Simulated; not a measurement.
# Pd(100) / 2 × (2 Ir(100), 2 Pd(100)) / Pd(100): do interface resistances add?

Aim: resistance against the number of bilayers, first Pd(100) / 2 × (2 Ir(100), 2 Pd(100)) / Pd(100).

Method: plane-wave DFT, PBE, PAW files; ballistic transport by layer matching (Landauer), zero bias, in the first sound run; inputs show where later runs differ.

### Step 1. The starting structure

The cell holds 14 atoms: 10 Pd and 4 Ir. Its edges and angles: a = 2.751 Å, b = 2.751 Å, c = 26.930 Å, α = 90.0°, β = 90.0°, γ = 90.0°. It derives from Pd and Ir. Regions: lead, 8 atoms (8 Pd); films, 6 atoms (4 Ir and 2 Pd). The structure is stacked along c, and the current runs across the ab planes.

### Step 2. With 2 films

The film is laid into the lead at the lead's in-plane lattice, and the cell closes on the lead's own image. The mesh across the current, 26×26, is finer than the density's, because channels open and close sharply across the zone. Energies from -1 to 1 eV in steps of 0.036 eV cover the slope of the Fermi function at 300 K, so the program can form a conductance.

Contents of input.yaml:

```yaml
crystal:
  lattice:
    - [2.7505039575, 0.0, 0.0]
    - [0.0, 2.7505039575, 0.0]
    - [0.0, 0.0, 26.9301012634]
  atoms:
    - { symbol: Pd, position: [0.0, 0.0, 0.0361101501] }
    - { symbol: Pd, position: [0.5, 0.5, 0.1083304504] }
    - { symbol: Pd, position: [0.0, 0.0, 0.1805507507] }
    - { symbol: Pd, position: [0.5, 0.5, 0.252771051] }
    - { symbol: Ir, position: [0.0, 0.0, 0.3236058258] }
    - { symbol: Ir, position: [0.5, 0.5, 0.3930550751] }
    - { symbol: Pd, position: [0.0, 0.0, 0.4638898499] }
    - { symbol: Pd, position: [0.5, 0.5, 0.5361101501] }
    - { symbol: Ir, position: [0.0, 0.0, 0.6069449249] }
    - { symbol: Ir, position: [0.5, 0.5, 0.6763941742] }
    - { symbol: Pd, position: [0.0, 0.0, 0.747228949] }
    - { symbol: Pd, position: [0.5, 0.5, 0.8194492493] }
    - { symbol: Pd, position: [0.0, 0.0, 0.8916695496] }
    - { symbol: Pd, position: [0.5, 0.5, 0.9638898499] }
kpoints:
  mp_grid: { grid: [14, 14, 1] }
hamiltonian:
  xc: pbe
scf:
  occupations: { method: fermi_dirac, width: 0.1 }
output:
  transmission: { leads: [[0, 1]], kmesh: [26, 26], e_range: [-1.0, 1.0], de: 0.036 }
  write_potential: true
  write_density: true
  volumetric_format: npy
  elf: true
```

On the command line:

```console
$ dft run input.yaml --threads 4 --pin off --max-ram 8192MiB --backend cpu --events-out ev --progress --plain --runs-dir out
```

Numbers of over 12 decimals in the logs are rounded to 6 here.

The log of the run:

```text
Engine: dft, aarch64-unknown-linux-gnu
Pseudopotentials: kind: paw
Pseudopotential: Pd, paw, valence charge 18, recommended cutoff 420 eV (normal), Pd.paw
Pseudopotential: Ir, paw, valence charge 17, recommended cutoff 420 eV (normal), Ir.paw
Functional definition: PBE
  parameter kappa = 0.804
  parameter beta = 0.066725
  exchange = pbe_x(kappa = kappa, mu = beta*pi^2/3)
  correlation = pbe_c(beta = beta)
Crystal: 14 atoms, lattice volume = 203.734 Å³
Basis set: ecut = 420 eV, 4055 PW (Γ)
Bands: 149, of which v1, the nominal top of the filled ones, is band 124 counted from 1 (123 counted from 0)
Symmetry: 16 space group operations
Space group: P4/nmm (ITA 129), of the structure as read, at distance tolerance 5.9e-5 Å
k-points: 36 of 196
Non-local potential: Pd, projectors of the file, l = 0: 2, l = 1: 2, l = 2: 2, l = 3: 1
Non-local potential: Ir, projectors of the file, l = 0: 3, l = 1: 2, l = 2: 2, l = 3: 1
PAW form: soft (Blöchl's): semilocal exchange-correlation on the pseudo side does not see the compensation charge
PAW one-centre angular grid: Pd, 590 points (default); XC on 64 Gauss nodes
PAW one-centre angular grid: Ir, 590 points (default); XC on 64 Gauss nodes
Initial density: superposition of atomic densities (neutral atoms: chi_scale 0, normalization atom), corrected by the library's trained network
Initial wavefunctions: pseudopotential atomic-orbital guess
Functional: x = pbe(κ = 0.804, μ = 0.219515), c = pbe(β = 0.066725)
SCF iter   1: F=—  HF=-117469.561213 eV  |F-HF|=—  |Δ(HF+E_count)|=         —  Δρ=1.19e-2  dr2=1.71e0  ethr=1.77e-3  ⟨swp⟩=5.1  Hψ=18170  notcnv=0  defer=222
preconditioner: auto → Kerker (q_TF=auto, 2.819 Å⁻¹)  [metal: Δε(μ)=0.009 eV  Ē_g=8.122 eV  σ=0.100 eV  W_gap=0.02  n_scr=84 (ndim 8)  ℏωp=30.3 eV  f_vac=0.000  D(μ)=20.84/eV (n_scr^D=260)]
SCF iter   2: F=—  HF=-117469.529553 eV  |F-HF|=—  |Δ(HF+E_count)|=   3.17e-2  Δρ=5.92e-3  dr2=6.26e-1  ethr=6.88e-4  ⟨swp⟩=1.0  Hψ=6192  notcnv=0  defer=248
SCF iter   3: F=—  HF=-117469.509911 eV  |F-HF|=—  |Δ(HF+E_count)|=   1.96e-2  Δρ=1.17e-3  dr2=6.82e-2  ethr=2.52e-4  ⟨swp⟩=1.0  Hψ=5022  notcnv=0  defer=248
SCF iter   4: F=—  HF=-117469.507708 eV  |F-HF|=—  |Δ(HF+E_count)|=   2.20e-3  Δρ=3.96e-4  dr2=3.33e-3  ethr=2.75e-5  ⟨swp⟩=1.0  Hψ=5022  notcnv=0  defer=248
SCF iter   5: F=—  HF=-117469.507586 eV  |F-HF|=—  |Δ(HF+E_count)|=   1.21e-4  Δρ=1.23e-4  dr2=6.06e-4  ethr=1.34e-6  ⟨swp⟩=1.2  Hψ=5033  notcnv=0  defer=248
SCF iter   6: F=—  HF=-117469.507605 eV  |F-HF|=—  |Δ(HF+E_count)|=   1.89e-5  Δρ=3.01e-5  dr2=3.39e-5  ethr=2.44e-7  ⟨swp⟩=1.0  Hψ=5022  notcnv=0  defer=248
SCF iter   7: F=—  HF=-117469.507589 eV  |F-HF|=—  |Δ(HF+E_count)|=   1.63e-5  Δρ=1.64e-5  dr2=8.48e-6  ethr=1.37e-8  ⟨swp⟩=1.0  Hψ=5073  notcnv=0  defer=253
SCF iter   8: F=—  HF=-117469.507589 eV  |F-HF|=—  |Δ(HF+E_count)|=   6.70e-8  Δρ=5.45e-6  dr2=1.64e-7  ethr=3.42e-9  ⟨swp⟩=1.0  Hψ=5022  notcnv=0  defer=253
SCF iter   9: F=-117469.507589 eV  HF=-117469.507589 eV  |F-HF|=6.57e-8  |Δ(HF+E_count)|=   8.13e-9  Δρ=1.59e-6  dr2=6.69e-8  ethr=4.03e-11  ⟨swp⟩=7.8  Hψ=14426  notcnv=0
SCF 1 converged in 9 iterations: F = -117469.507589 eV  dr2 = 6.69e-8
  greatest PAW one-centre occupation: 1.000 electrons in one spin orbital (limit 2), on the Ir atom at site 9 (counted from 0), in its partial waves of l = 0
transmission: 507 of 5040 steps passed
transmission: 1008 of 5040 steps passed
[...]
transmission: 5040 of 5040 steps passed
SCF converged after 9 iterations
Free energy (F): -117469.507589 eV
Harris-Foulkes:  -117469.507589 eV  (|F-HF|=6.57e-8)
Internal energy: -117468.810707 eV  (E = F + TS)
E sigma→0 (E₀):  -117469.159148 eV
Entropy (-TS):   -0.696882 eV (-49.777 meV/atom)
Fermi energy:    21.581678 eV
--- Per-component energies (eV) ---
  E_band       = -1682.243120
  E_kinetic    = 7630.701653
  E_local      = -21733.718440  (includes V_loc(G=0)·N_el)
  E_nonlocal   = 2460.498987
  E_hartree    = 8750.194162
  E_xc         = -2761.423140
  E_vxc        = -3320.611188  (∫ρ·V_xc dr)
  E_paw        = -74394.520175  (= ΣΔE_a)
  E_vpaw       = -4219.509412  (= ΣTr[D̂ρ^β])
  E_aug_tail   = 0.002535  (compensation charges beyond the density's cutoff)
  E_ewald      = -37420.546290
  E_smearing   = -0.696882  (= −TS)
  E_closure    = -0.000000  (closes the sum)
  Σ components = -117469.507589   (vs F -117469.507589, Δ=0.00e0)
--- Band table (eV; the first three rows and the last of 36) ---
  k-point 0: bands = [... 120 lower, 21.0297, 21.0883, 21.1875, 21.1875, 21.2193, 21.3251, 21.4178, 21.4239, ... 21 higher]
  k-point 1: bands = [... 120 lower, 20.8391, 20.8403, 21.0671, 21.1189, 21.2376, 21.2387, 21.2773, 21.2802, ... 21 higher]
  k-point 2: bands = [... 120 lower, 20.6849, 20.6935, 20.8499, 20.9183, 20.9387, 21.1483, 21.3362, 21.4992, ... 21 higher]
  k-point 35: bands = [... 120 lower, 22.1487, 22.1487, 23.0604, 23.0604, 23.0890, 23.0890, 24.2023, 24.2023, ... 21 higher]
--- Transmission ---
  basis      : 69 plane waves across, 48 finite elements along
  points     : 105, standing for a mesh of 26 x 26
  filling    : by the input's occupations and mesh, since the crystals that have channels conduct as metals do. If one of these is a semiconductor, that mesh has misplaced its level
  energies   : 56 from -1.000000 to 0.980000 eV about the Fermi level, 0.036000 eV apart; the leads are filled to 0.000000 eV, and channels, transmission and decay are at 0.008000 eV
  crystal 0  : Pd1, at the sites [0, 1], period 1.9449 Å, over 15.56 Å; its Hamiltonian steps by up to 14.8 meV
    offset         : up to 0.0000 Å between an atom of the period and one for which it stands
    filled         : 32.2 meV over the level at which it is neutral
    channels       : 1.451183e0 a spin
    conductance    : 1.5638e15 S/m² at 300 K; may be off by some 0.0 % by where its bands' edges are placed, 4.4 % from the k-mesh, 13.3 % from the distance to neutral
    slowest decay  : 0.0210 /Å at (0.4231, 0.0000)
  junction   : crystal 0 to crystal 0, 0.70 to 25.68 Å
    transmission   : 5.019586e-1 a spin
    conductance    : 5.2885e14 S/m² at 300 K (5.3414e14 on every other point, 5.3486e14 on every other energy)
    error estimate : 1.1 % from the energy spacing and 1.5 % from band edges of the leads and from resonances (wavevectors taken as independent; lower de), 6.1 % from the k-mesh, 17.2 % from the steps of its leads' Hamiltonians or their offsets (lay more layers), 7.6 % from the distance to neutral
    resistance     : 1.2516e-3 Ω µm² beyond half of each lead's own
```

Run time: 2.5 min. Hardware: 4 threads of Arm Neoverse V2, shared host; peak memory 1.3 GiB.

The column dr2 measures how far the density is from self-consistency, as an energy; F and HF (Harris–Foulkes) agree once it is small.

This step gave:

- free energy: -117469.5076 eV
- energy at zero smearing: -117469.1591 eV
- Fermi energy: 21.58 eV
- cell area: 7.565 Å²
- step of the lead's potential: 14.8 meV
- ballistic conductance of the lead: 1.56e15 S/m²
- estimated errors of the lead's conductance: 0, 4.4, 13.3 % (band edges, k-mesh, distance from neutral)
- lead conductance per cell: 1.527 G₀
- conductance of the junction: 5.29e14 S/m²
- junction conductance per cell: 0.5164 G₀
- estimated errors of the junction's conductance: 1.1, 1.5, 6.1, 17.2, 7.6 % (energy step, band edges, k-mesh, leads' steps, distance from neutral)
- area resistance that the stack adds (contact term taken off, spin by spin): 1.252 fΩ m²

Per spin. Transmission, zone mean against energy, zero at the Fermi level:

```tsv
energy (eV)	transmission, zone mean
-1.000	1.13
-0.892	1.13
-0.820	1.06
-0.712	1.06
-0.640	1.06
-0.532	1.01
-0.424	0.948
-0.352	0.845
-0.244	0.860
-0.136	0.684
-0.064	0.602
0.008	0.502
0.044	0.476
0.116	0.445
0.224	0.435
0.332	0.455
0.404	0.458
0.512	0.481
0.620	0.489
0.692	0.508
0.800	0.580
0.872	0.599
0.980	0.622
```

Per spin. Table of open channels, zone mean, lead by energy, zero at the Fermi level:

```tsv
energy (eV)	open channels, zone mean, lead
-1.000	2.22
-0.964	2.18
-0.892	2.17
-0.856	2.15
-0.784	2.21
-0.748	2.17
-0.676	2.15
-0.640	2.18
-0.568	2.22
-0.532	2.30
-0.460	2.29
-0.424	2.35
-0.352	2.30
-0.316	2.27
-0.244	2.37
-0.208	2.51
-0.136	2.35
-0.100	2.18
-0.028	1.72
0.008	1.45
0.080	1.17
0.116	1.03
0.188	0.954
0.224	0.842
0.296	0.629
0.332	0.629
0.404	0.676
0.440	0.670
0.512	0.670
0.548	0.670
0.620	0.682
0.656	0.682
0.728	0.717
0.764	0.717
0.836	0.717
0.872	0.717
0.944	0.765
0.980	0.735
```

Transmission over k1 and k2. At 0.0080 eV from the Fermi level.

Ten even steps from '0' (0.00) to '9' (1.80):
```
97445521000000000001255447
04104000000000000000004014
04000340000033300000430004
05402554353000003534552045
45035555551123211555555305
32045555551234321555555402
31004555554235324555554001
00003555555445445555553000
00005555555245425555555000
00003114555034305554113000
00000122420000000242210000
00030233443004003443320300
00030345554045404555430300
00030233443004003443320300
00000122420000000242210000
00003114555034305554113000
00005555555245425555555000
00003555555445445555553000
31004555554235324555554001
32045555551234321555555402
45035555551123211555555305
05402554353000003534552045
04000340000033300000430004
04104000000000000000004014
97445521000000000001255447
89000433000000000003340009
```
Columns: k1 (b1) from -0.5 to 0.462; rows upwards: k2 (b2) from -0.5 to 0.462.

Open channels over k1 and k2. At 0.0080 eV from the Fermi level.

Ten even steps from '_' (0.00) to '@' (4.00):
```
++++::####@@@@++++__________________++++@@@@####::++
__::::::::::______________________________::::::::::
++##::::::::::__________++++++__________::::::::::##
@@##::::++++++++::::::::::::::::::::::++++++++::::##
@@@@::::++++++++++::::::::##::::::::++++++++++::::@@
@@@@__::++++++++++++::::::##::::::++++++++++++::__@@
@@++____++++++++++++++::######::++++++++++++++____++
@@++____::++++++++++++++++##++++++++++++++++::____++
________::::++++++++++++++++++++++++++++++::::______
________::::::++++++++++++++++++++++++++::::::______
________::::::::++++++++++++++++++++++::::::::______
______++::::::##++++++++++##++++++++++##::::::++____
______++::########++++++######++++++########::++____
______++::::::##++++++++++##++++++++++##::::::++____
________::::::::++++++++++++++++++++++::::::::______
________::::::++++++++++++++++++++++++++::::::______
________::::++++++++++++++++++++++++++++++::::______
@@++____::++++++++++++++++##++++++++++++++++::____++
@@++____++++++++++++++::######::++++++++++++++____++
@@@@__::++++++++++++::::::##::::::++++++++++++::__@@
@@@@::::++++++++++::::::::##::::::::++++++++++::::@@
@@##::::++++++++::::::::::::::::::::::++++++++::::##
++##::::::::::__________++++++__________::::::::::##
__::::::::::______________________________::::::::::
++++::####@@@@++++__________________++++@@@@####::++
++++__++@@@@@@@@@@__________________@@@@@@@@@@++__++
```
Columns: k1 (b1) from -0.5 to 0.462; rows upwards: k2 (b2) from -0.5 to 0.462.

Electrostatic potential energy in the ca plane at fractional y = 0.000, with atoms of Pd and Ir within 0.2 Å of it. With pseudopotentials it is smooth inside the atoms' cores, unlike the true potential.

Ten even steps from '0' (-49 eV) to '9' (25 eV), each cell a mean:
```
73014899999620158999983001599999620148999984
86446999999854479999996324799999854479999996
98788999999987899999998777999999987899999998
99999999999999999999999999999999999999999999
99999999999998999999999888999999998999999999
97567999999865689999997546899999865689999997
84224899999731259999984102699999731258999985
73003799999610048999973000589999610048999973
```
Columns run along c (16.0 Å, from fractional 0.00 to 0.59 of the cell; values clipped at the 3rd and 97th percentile), rows up along a (2.8 Å). Atoms in or near the plane, at fractional coordinates: Pd at (0.04, 0.00), Pd at (0.18, 0.00), Ir at (0.32, 0.00), Pd at (0.46, 0.00).

ELF in the ca plane at fractional y = 0.000, with atoms of Pd and Ir within 0.2 Å of it. It is the smooth field of the valence electrons, not physical close to the nuclei.

Ten even steps from '0' (0.16) to '9' (0.65), each cell a mean:
```
37557300000575662000138989621000475662000138
15664100000256631000124896322111257631000124
01221010001013211100122342222332113211100122
10001110011100011100123332223343100111110123
10110110011011101100122332223332101111100122
13553000000145520000122674222221146520000122
26666200000476651000127999421001366651000126
47337400001662572000149859720000572573000139
```
Columns run along c (16.0 Å, from fractional 0.00 to 0.59 of the cell), rows up along a (2.8 Å). Atoms in or near the plane, at fractional coordinates: Pd at (0.04, 0.00), Pd at (0.18, 0.00), Ir at (0.32, 0.00), Pd at (0.46, 0.00).

Valence density in the ca plane at fractional y = 0.000, with atoms of Pd and Ir within 0.2 Å of it. It is the smooth field of the valence electrons, not physical close to the nuclei.

Values in e/Å³, 5 rows by 16 columns, each cell a mean:
```
 4  6  0  0  5  5  0  0  5  3  0  1  8  2  0  1
 1  1  0  0  1  1  0  0  1  1  0  0  1  0  0  0
 0  0  0  0  0  0  0  0  0  0  0  0  0  0  0  0
 2  2  0  0  2  2  0  0  2  1  0  0  3  1  0  1
 6  8  0  0  7  7  0  0  6  4  0  1 11  3  0  2
```
Columns run along c (16.0 Å, from fractional 0.00 to 0.59 of the cell), rows up along a (2.8 Å). Atoms in or near the plane, at fractional coordinates: Pd at (0.04, 0.00), Pd at (0.18, 0.00), Ir at (0.32, 0.00), Pd at (0.46, 0.00).

The lead's potential steps by 15 meV from period to period, small in itself. The program estimates the junction's conductance to 6.1 % from the k-mesh, 7.6 % from the leads' distance from neutral and 17 % from their steps.

By hand: 1/G − 1/G_lead = 1/0.5289 − 1/1.564 = 1.25 fΩ m² with G in 10¹⁵ S/m².

### Step 3. With 3 films, bilayers 3

The stack now holds 3 films; the k-mesh follows the cell, and the energies span -0.27 to 0.27 eV.

System of this step: Pd(100) / 3 × (2 Ir(100), 2 Pd(100)) / Pd(100). The cell holds 18 atoms: 12 Pd and 6 Ir. Cell: a = 2.751 Å, b = 2.751 Å, c = 34.560 Å, α = 90.0°, β = 90.0°, γ = 90.0°. It derives from Pd and Ir. Regions: lead, 8 atoms (8 Pd); films, 10 atoms (6 Ir and 4 Pd). The structure is stacked along c, and the current runs across the ab planes.

Contents of input.yaml:

```yaml
crystal:
  lattice:
    - [2.7505039575, 0.0, 0.0]
    - [0.0, 2.7505039575, 0.0]
    - [0.0, 0.0, 34.5604518951]
  atoms:
    - { symbol: Pd, position: [0.0, 0.0, 0.0281376529] }
    - { symbol: Pd, position: [0.5, 0.5, 0.0844129587] }
    - { symbol: Pd, position: [0.0, 0.0, 0.1406882646] }
    - { symbol: Pd, position: [0.5, 0.5, 0.1969635704] }
    - { symbol: Ir, position: [0.0, 0.0, 0.2521592508] }
    - { symbol: Ir, position: [0.5, 0.5, 0.3062753058] }
    - { symbol: Pd, position: [0.0, 0.0, 0.3614709862] }
    - { symbol: Pd, position: [0.5, 0.5, 0.4177462921] }
    - { symbol: Ir, position: [0.0, 0.0, 0.4729419725] }
    - { symbol: Ir, position: [0.5, 0.5, 0.5270580275] }
    - { symbol: Pd, position: [0.0, 0.0, 0.5822537079] }
    - { symbol: Pd, position: [0.5, 0.5, 0.6385290138] }
    - { symbol: Ir, position: [0.0, 0.0, 0.6937246942] }
    - { symbol: Ir, position: [0.5, 0.5, 0.7478407492] }
    - { symbol: Pd, position: [0.0, 0.0, 0.8030364296] }
    - { symbol: Pd, position: [0.5, 0.5, 0.8593117354] }
    - { symbol: Pd, position: [0.0, 0.0, 0.9155870413] }
    - { symbol: Pd, position: [0.5, 0.5, 0.9718623471] }
kpoints:
  mp_grid: { grid: [14, 14, 1] }
hamiltonian:
  xc: pbe
scf:
  occupations: { method: fermi_dirac, width: 0.1 }
output:
  transmission:
    leads: [[0, 1]]
    kmesh: [26, 26]
    e_range: [-0.27, 0.27]
    de: 0.036
  write_potential: true
  write_density: true
  volumetric_format: npy
```

The log of the run:

```text
[...]
Crystal: 18 atoms, lattice volume = 261.459 Å³
Basis set: ecut = 420 eV, 5199 PW (Γ)
Bands: 191, of which v1, the nominal top of the filled ones, is band 159 counted from 1 (158 counted from 0)
Symmetry: 16 space group operations
[...]
k-points: 36 of 196
[...]
--- Transmission ---
  basis      : 69 plane waves across, 61 finite elements along
  points     : 105, standing for a mesh of 26 x 26
[...]
filled         : 32.0 meV over the level at which it is neutral
    channels       : 1.362426e0 a spin
[...]
slowest decay  : 0.0179 /Å at (0.4231, 0.0000)
  junction   : crystal 0 to crystal 0, 0.70 to 33.31 Å
    transmission   : 4.162102e-1 a spin
[...]
resistance     : 1.5826e-3 Ω µm² beyond half of each lead's own
[key lines of the parts left out:]
SCF converged after 10 iterations
Free energy (F): -155285.628512 eV
Fermi energy:    21.870077 eV
```

Elapsed: 2.1 min, on 4 threads; peak memory 1.9 GiB.

This step gave:

| Item | Value |
| --- | --- |
| free energy | -155285.6285 eV |
| energy at zero smearing | -155285.1965 eV |
| Fermi energy | 21.87 eV |
| step of the lead's potential | 14.6 meV |
| ballistic conductance of the lead | 1.57e15 S/m² |
| estimated errors of the lead's conductance | 0, 4.4, 13.2 % (band edges, k-mesh, distance from neutral) |
| lead conductance per cell | 1.530 G₀ |
| conductance of the junction | 4.50e14 S/m² |
| junction conductance per cell | 0.4396 G₀ |
| estimated errors of the junction's conductance | 2.1, 0.4, 8, 1045, 5.2 % (energy step, band edges, k-mesh, leads' steps, distance from neutral) |
| area resistance that the stack adds (contact term taken off, spin by spin) | 1.583 fΩ m² |

Per spin. The transmission, zone mean by energy, zero at the Fermi level:

```tsv
energy (eV)	transmission, zone mean
-0.270	0.718
-0.234	0.726
-0.198	0.701
-0.162	0.597
-0.126	0.547
-0.090	0.510
-0.054	0.480
-0.018	0.440
0.018	0.416
0.054	0.421
0.090	0.412
0.126	0.448
0.162	0.456
0.198	0.423
0.234	0.443
0.270	0.439
```

The conductance of the junction is 4.5e14 S/m², 15 % under the 5.3e14 S/m² of the last finished run, no more than the error estimates, leads' steps apart, of 7.6 and 8 % together. The estimate from the leads' steps, 1045 %, is larger still.

(Part 1 of 2 ends here.)

[Logs are printed without paths, hosts, clocks, repeated set-up lines and the standing remarks that a program may print on its own settings, such as how far it seeks lower states.]

[Hosts, paths, dates, database ids (printed as entryN), source tags and the programs' standing remarks are cut or masked in the printed files.]
